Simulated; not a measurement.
**1T-HfSSe monolayer in a perpendicular field**

Aim: how the 1T-HfSSe monolayer screens a field along its normal, and what the field does to its bands. A positive field points along +c.

Main program and level: unnamed code; plane-wave DFT, PBE-D3(BJ), built-in PAW (set soft_1); PAW set soft_1.

Most raw output is cut from this account.

## (1) The starting structure

The cell holds 3 atoms: 1 Se, 1 Hf and 1 S. Cell: a = 3.700 Å, b = 3.700 Å, c = 37.762 Å, α = 90.0°, β = 90.0°, γ = 120.0°. Vacuum lies along c.

## (2) Relaxing the slab

The starting cell is a guess, so the in-plane lattice and the atoms are relaxed first, with the slab cut off from its images along the normal.

File input.yaml:

```yaml
crystal:
  lattice:
    - [3.7, 0.0, 0.0]
    - [-1.85, 3.204293994, 0.0]
    - [0.0, 0.0, 37.7621215742]
  atoms:
    - { symbol: Se, position: [0.6666666667, 0.3333333333, 0.4554828829] }
    - { symbol: Hf, position: [0.0, 0.0, 0.5032135892] }
    - { symbol: S, position: [0.3333333333, 0.6666666667, 0.5445171171] }
  periodic: [true, true, false]
kpoints:
  mp_grid: { grid: [12, 12, 1] }
hamiltonian:
  xc: pbe
  dispersion: d3bj
  pseudopotentials: { kind: paw, paw: { folder: soft_1 } }
scf:
  occupations: { method: fermi_dirac, width: 0.05 }
  convergence: { dr2_threshold: 1.0e-09 }
relax:
  f_tol: 0.004
  max_steps: 90
  cell: {}
output:
  write_potential: true
  write_density: true
  volumetric_format: npy
```

Command:

```bash
> dft run input.yaml --threads 2 --pin off --max-ram 3072MiB --backend cpu --events-out ev --progress --plain --runs-dir out
```

The job ended after 53 s (2 threads of Intel Xeon Platinum 8488C (Sapphire Rapids), shared host; peak memory 0.76 GiB).

Relaxation path:

```tsv
step	energy less that of the first step (eV)	largest force component (eV/Å)	volume (Å³)
1	0.0000	1.7989	447.70
2	-0.3134	0.3290	444.46
3	-0.3207	0.0269	443.18
4	-0.3210	0.0058	442.01
5	-0.3210	0.0021	441.54
6*	-0.3209	0.0021	441.54
```

Relaxation steps marked * repeat the geometry before them on a plane-wave basis chosen anew for their cell, so energy and pressure can jump there.

The run keeps the 6 symmetry operations that it works with, so distortions that break them were not tested.

```tsv
cell as run	before	after	change
a (Å)	3.700	3.674	-0.7 %
b (Å)	3.700	3.674	-0.7 %
```

The atoms that moved most (Å, along periodic axes as changes of fractional coordinates times the final cell, across vacuum about the mean position):

```tsv
atom	dx	dy	dz	length
Se1	0.000	0.000	0.164	0.164
S3	0.000	0.000	-0.161	0.161
```

Final coordinates:

```xyz
3
Lattice="3.6744 0.0000 0.0000 -1.8372 3.1822 0.0000 0.0000 0.0000 37.7621" Properties=species:S:1:pos:R:3
Se    1.8372    1.0607   17.3640
Hf    0.0000    0.0000   18.9995
S     0.0000    2.1214   20.4010
```

The lattice constant a goes from 3.700 to 3.674 Å.

## (3) Single point, field 0

A sawtooth potential applies the field, turning back in the middle of the vacuum. With the dipole correction the typed value is the field outside the slab. The induced dipole is small, so the SCF threshold is tight.

The cell differs from the one that the last finished run ended in (c 37.762 → 21.037 Å).

File input.yaml:

```yaml
crystal:
  lattice:
    - [3.6744355926, 0.0, 0.0]
    - [-1.8372177963, 3.1821545678, 0.0]
    - [0.0, 0.0, 21.0369906141]
  atoms:
    - { symbol: Se, position: [0.6666666667, 0.3333333333, 0.4278178455] }
    - { symbol: Hf, position: [0.0, 0.0, 0.505563768] }
    - { symbol: S, position: [0.3333333333, 0.6666666667, 0.5721821545] }
kpoints:
  mp_grid: { grid: [18, 18, 1] }
  band_path:
    path: [[0, 0, 0], [0.5, 0, 0], [0.33333333, 0.33333333, 0], [0, 0, 0]]
    npoints: 16
hamiltonian:
  xc: pbe
  dispersion: d3bj
  pseudopotentials: { kind: paw, paw: { folder: soft_1 } }
scf:
  occupations: { method: fermi_dirac, width: 0.02585 }
  convergence: { dr2_threshold: 1.0e-10 }
efield:
  axis: 3
  dipole_correction: true
  ramp_position: 0.97
  ramp_width: 0.06
  amplitude: 0
output:
  dos: { projected: true, e_range: [-6, 5] }
  write_potential: true
  write_density: true
  volumetric_format: npy
  elf: true
```

Elapsed: 17 s, on 2 threads; peak memory 0.68 GiB.

Numbers from this step:

```yaml
dipole_along_the_normal: 7.41e-4 e·Å
gap_along_the_path: 0.7265 eV
smallest_direct_gap_along_the_path: 1.599 eV
ionisation_energy_upper_face: 5.708 eV
electron_affinity_upper_face: 4.982 eV
gap_the_smaller_of_path_and_mesh: 0.7265 eV
```

Running mean over a fixed 2.8 Å (it still follows the layers) of the planar mean; the ramp of the sawtooth is left out. Electron's electrostatic potential energy less the Fermi level against z:

```tsv
z (Å)	electron's electrostatic potential energy less the Fermi level (eV)
2.92	5.37
3.36	5.37
3.80	5.37
4.09	5.37
4.53	5.37
4.97	5.37
5.41	5.36
5.84	5.35
6.14	5.31
6.57	5.15
7.01	4.53
7.45	3.49
7.89	2.35
8.33	0.877
8.62	-0.257
9.06	-2.29
9.50	-4.31
9.93	-5.64
10.37	-6.57
10.66	-7.07
11.10	-7.20
11.54	-6.19
11.98	-4.19
12.42	-1.97
12.71	-0.579
13.15	1.41
13.59	3.29
14.02	4.68
14.46	5.19
14.90	5.32
15.19	5.34
15.63	5.35
16.07	5.36
16.51	5.36
16.95	5.36
17.24	5.36
17.68	5.36
18.12	5.36
```

The density of states has structure finer than the step of the table below, so its rows give means over 0.25 eV, whole bins alone (the curve runs from -6 to 2.35 eV). Peaks (eV: height): -3.900: 9.91, -3.110: 11.5, -3.050: 11.2, -2.660: 4.47, -2.000: 5.01, -1.510: 4.01, -1.230: 5.04.

Density of states against energy, zero at the Fermi level of the run, which the smearing sets inside the gap; means over each step:

energy (eV), density of states (states/eV a cell) and a bar:
```
    -5.75        0.0 
    -5.50        0.3 #
    -5.25        1.1 ######
    -5.00        1.3 #######
    -4.75        2.5 ############
    -4.50        2.2 ###########
    -4.25        0.9 #####
    -4.00        5.9 ##############################
    -3.75        1.6 ########
    -3.50        1.2 ######
    -3.25        5.9 ##############################
    -3.00        5.7 #############################
    -2.75        2.8 ##############
    -2.50        1.4 #######
    -2.25        1.8 #########
    -2.00        3.4 #################
    -1.75        2.8 ##############
    -1.50        3.2 ################
    -1.25        2.6 #############
    -1.00        0.7 ####
    -0.75        0.4 ##
    -0.50        0.3 #
    -0.25        0.0 
     0.00        0.0 
     0.25        0.0 
     0.50        1.0 #####
     0.75        1.2 ######
     1.00        1.4 #######
     1.25        2.4 ############
     1.50        1.5 ########
     1.75        1.4 #######
     2.00        1.5 ########
```

Projected DOS per atom over height of the atomic layer and energy from the Fermi level. Layers: Se Hf S from below.

Values in states/eV, 22 rows by 3 columns, each cell a mean:
```
0.24 1.10 0.19
0.16 1.07 0.13
0.20 1.59 0.16
0.16 1.14 0.17
0.11 0.86 0.15
0.01 0.11 0.02
0.00 0.00 0.00
0.14 0.03 0.07
0.29 0.09 0.12
1.31 0.22 0.71
1.84 0.36 0.90
1.81 0.37 0.82
0.85 0.29 0.34
1.18 0.62 1.06
1.36 1.93 2.99
0.29 0.39 0.66
1.50 1.01 2.06
0.39 0.43 0.67
0.51 0.71 1.02
0.28 0.45 0.54
0.12 0.21 0.21
0.00 0.00 0.00
```
Columns: height of the atomic layer (Å) from 9 to 12.0 (not evenly spaced); rows upwards: energy from the Fermi level (eV) from -5.96 to 2.32.

The electronic bands at the labelled points (eV, zero at the Fermi level of the run, which the smearing sets inside the gap):

```tsv
point	band 21	band 22	band 23	band 24	band 25	band 26	band 27	band 28
Γ	-3.22	-1.64	-0.35	-0.35	1.25	1.25	1.82	4.19
halfway	-3.05	-2.98	-1.29	-1.29	0.80	2.50	2.70	4.11
M	-3.11	-3.05	-2.02	-1.48	0.38	3.21	3.31	5.07
halfway	-3.26	-2.87	-2.49	-2.08	1.25	2.93	3.10	4.63
K	-3.94	-2.68	-2.56	-2.47	2.01	2.55	2.80	4.87
halfway	-3.35	-2.87	-1.98	-1.31	1.46	1.88	3.17	4.10
Γ	-3.22	-1.64	-0.35	-0.35	1.25	1.25	1.82	4.19
```

ELF in the ca plane at fractional y = 0.000, with atoms of Hf within 0.2 Å of it. It is the smooth field of the valence electrons, not physical close to the nuclei.

Ten even steps from '0' (0.00) to '9' (0.85), each cell a mean:
```
00000000000000000001104999820000000000000000
00000000000000000123322687412221000000000000
00000000000000002356763222246653100000000000
00000000000000024678886212478876310000000000
00000000000000135788887423689987420000000000
00000000000000125788887323689986410000000000
00000000000000013577874211368764210000000000
00000000000000001235532455324432000000000000
00000000000000000012213899721110000000000000
00000000000000000000005999830000000000000000
```
Columns run along c (16.0 Å, from fractional 0.09 to 0.85 of the cell), rows up along a (3.7 Å). Atoms in or near the plane, at fractional coordinates: Hf at (0.51, 0.00).

Electrostatic potential energy in the ca plane at fractional y = 0.000, with atoms of Hf within 0.2 Å of it. With pseudopotentials it is smooth inside the atoms' cores, unlike the true potential.

Ten even steps from '0' (-29 eV) to '9' (4 eV), each cell a mean:
```
99999999999999999999861000037899999999999999
99999999999999999999874000258999999999999999
99999999999999999998887534678999999999999999
99999999999999999988788777788899999999999999
99999999999999999987778888887889999999999999
99999999999999999987778888888899999999999999
99999999999999999998887666778899999999999999
99999999999999999999875211468999999999999999
99999999999999999999862000047899999999999999
99999999999999999999861021037899999999999999
```
Columns run along c (16.0 Å, from fractional 0.09 to 0.85 of the cell; values clipped at the 3rd and 97th percentile), rows up along a (3.7 Å). Atoms in or near the plane, at fractional coordinates: Hf at (0.51, 0.00).

Valence density in the ca plane at fractional y = 0.000, with atoms of Hf within 0.2 Å of it. It is the smooth field of the valence electrons, not physical close to the nuclei.

Values in e/Å³, 6 rows by 16 columns, each cell a mean:
```
 0  0  0  0  0  0  0  0  8  9  0  0  0  0  0  0
 0  0  0  0  0  0  0  0  0  0  0  0  0  0  0  0
 0  0  0  0  0  0  0  0  0  0  0  0  0  0  0  0
 0  0  0  0  0  0  0  0  0  0  0  0  0  0  0  0
 0  0  0  0  0  0  0  0  1  1  0  0  0  0  0  0
 0  0  0  0  0  0  0  0 14 15  0  0  0  0  0  0
```
Columns run along c (16.0 Å, from fractional 0.09 to 0.85 of the cell), rows up along a (3.7 Å). Atoms in or near the plane, at fractional coordinates: Hf at (0.51, 0.00).

The gap is 0.73 eV, with the valence edge 5.71 eV and the conduction edge 4.98 eV under the upper vacuum level. Spin-orbit coupling, left out in this run, matters for the bands of elements this heavy.

## (4) Atoms held, field 0.1 V/Å

input.yaml, as its differences from that of step 3:

```diff
@@ -24,7 +24,6 @@
   dipole_correction: true
-  ramp_position: 0.97
-  ramp_width: 0.06
-  amplitude: 0
+  ramp_position: 0.9406
+  ramp_width: 0.1117
+  amplitude: 0.1
 output:
-  dos: { projected: true, e_range: [-6, 5] }
   write_potential: true
@@ -32,2 +31 @@
   volumetric_format: npy
-  elf: true
```

The job ended after 16 s (2 threads; peak memory 0.63 GiB; 31 s of CPU time).

The dipole is 0.0328 e·Å, and the gap 0.732 eV.

## (5) Single point, field -0.1 V/Å

input.yaml, as its differences from that of step 4:

```diff
@@ -26,3 +26,3 @@
   ramp_width: 0.1117
-  amplitude: 0.1
+  amplitude: -0.1
 output:
```

Elapsed: 16 s, on 2 threads; peak memory 0.65 GiB; 32 s of CPU time.

The dipole is -0.0314 e·Å, and the gap 0.721 eV.

## (6) Response, atoms held

This step: plane-wave DFT, PBE-D3(BJ), built-in PAW (set soft_1); response to a field along the normal, atoms held; PAW set soft_1.

The dipoles give the slope, and the difference of two potentials shows where the field is screened.

Numbers from this step:

| Property | Result |
| --- | --- |
| equivalent conductor thickness p/(ε₀AE) | 4.967 Å |
| distance between the outer atoms | 3.037 Å |

Dipole of the cell against applied field:

```tsv
applied field (V/Å)	dipole of the cell (e·Å)
-0.1000	-0.0314
0.0000	7.4e-4
0.1000	0.0328
```

Local field over the applied field, running mean. From the potentials at -0.1 and 0.1 V/Å; running mean over 2.5 Å. Table of local field over applied field by z:

```tsv
z (Å)	local field over applied field
4.09	1.000
4.38	0.999
4.82	0.998
5.11	0.995
5.55	0.988
5.84	0.978
6.14	0.959
6.57	0.905
6.87	0.845
7.16	0.763
7.60	0.616
7.89	0.512
8.33	0.356
8.62	0.258
8.91	0.176
9.35	0.0973
9.64	0.0723
9.93	0.0613
10.37	0.0555
10.66	0.0586
11.10	0.0757
11.39	0.0964
11.69	0.131
12.13	0.221
12.42	0.305
12.71	0.402
13.15	0.557
13.44	0.659
13.88	0.801
14.17	0.875
14.46	0.927
14.90	0.970
15.19	0.984
15.49	0.992
15.92	0.997
16.22	0.999
16.65	0.999
16.95	1.000
```

Electrons, planar mean, per unit field. Table of induced electron density by z:

z (Å), induced electron density (e/Å³ per V/Å) and a bar from the least value:
```
     4.09    0.00000 ###############
     4.53    0.00000 ###############
     4.97    0.00001 ###############
     5.41    0.00004 ###############
     5.84    0.00010 ###############
     6.28    0.00026 ################
     6.72    0.00063 ##################
     7.16    0.00143 #####################
     7.60    0.00278 ##########################
     8.03    0.00370 ##############################
     8.47    0.00216 ########################
     8.91    0.00079 ##################
     9.35    0.00060 #################
     9.79   -0.00030 ##############
    10.23   -0.00081 ############
    10.81    0.00016 ################
    11.25    0.00043 #################
    11.69   -0.00047 #############
    12.13   -0.00075 ############
    12.56   -0.00277 ####
    13.00   -0.00371 
    13.44   -0.00243 #####
    13.88   -0.00115 ##########
    14.32   -0.00047 #############
    14.76   -0.00018 ##############
    15.19   -0.00007 ###############
    15.63   -0.00002 ###############
    16.07   -0.00001 ###############
    16.51    0.00000 ###############
    16.95    0.00000 ###############
```

The smaller of the gaps on the path and on the k-mesh, counted as 0 under 0.03 eV. Table of gap by applied field:

```tsv
applied field (V/Å)	gap (eV)
-0.1000	0.721
0.0000	0.727
0.1000	0.732
```

By hand: between -0.1 and 0.1 V/Å the dipole changes by 0.06419 e·Å, a slope of 0.3210 e·Å²/V. A perfect conductor of thickness t has p = ε₀AEt, so t = 180.95 × 0.3210 / 11.693 = 4.97 Å (e/ε₀ = 180.95 V·Å, A in Å²).

The induced dipole is that of a conductor 4.97 Å thick.

## (7) Outcome

```json
{
  "gap without field": "0.726 eV",
  "ionisation energy, upper face": "5.71 eV",
  "electron affinity, upper face": "4.98 eV",
  "equivalent conductor thickness, atoms held": "4.97 Å"
}
```

What this shows: The induced dipole equals that of a perfect conductor 4.97 Å thick, while the outer atoms lie 3.04 Å apart; an out-of-plane ε follows only once a thickness t is chosen, by 1 − 1/ε = 4.97 Å / t. The gap stays within 0.01 eV of 0.73 eV over the fields run, up to 0.1 V/Å in size. Semilocal functionals give gaps that are too small, and excitons are not included. Spin-orbit coupling is left out, which matters for the bands of elements this heavy.

[Logs are printed without paths, hosts, clocks, repeated set-up lines and the standing remarks that a program may print on its own settings, such as how far it seeks lower states.]

[Hosts, paths, dates, database ids (printed as entryN), source tags and the programs' standing remarks are cut or masked in the printed files.]

[Maps of the electrostatic potential energy from the program leave out the sawtooth potential of an applied field or a dipole correction, so their vacuum need not be flat; planar profiles and work functions include it.]

[The density of states shown here was stored with 400 of the rows of the run's finer table, so its peaks can read low, often by over a quarter, or be missed, and its means over a window can be off by a tenth or more.]
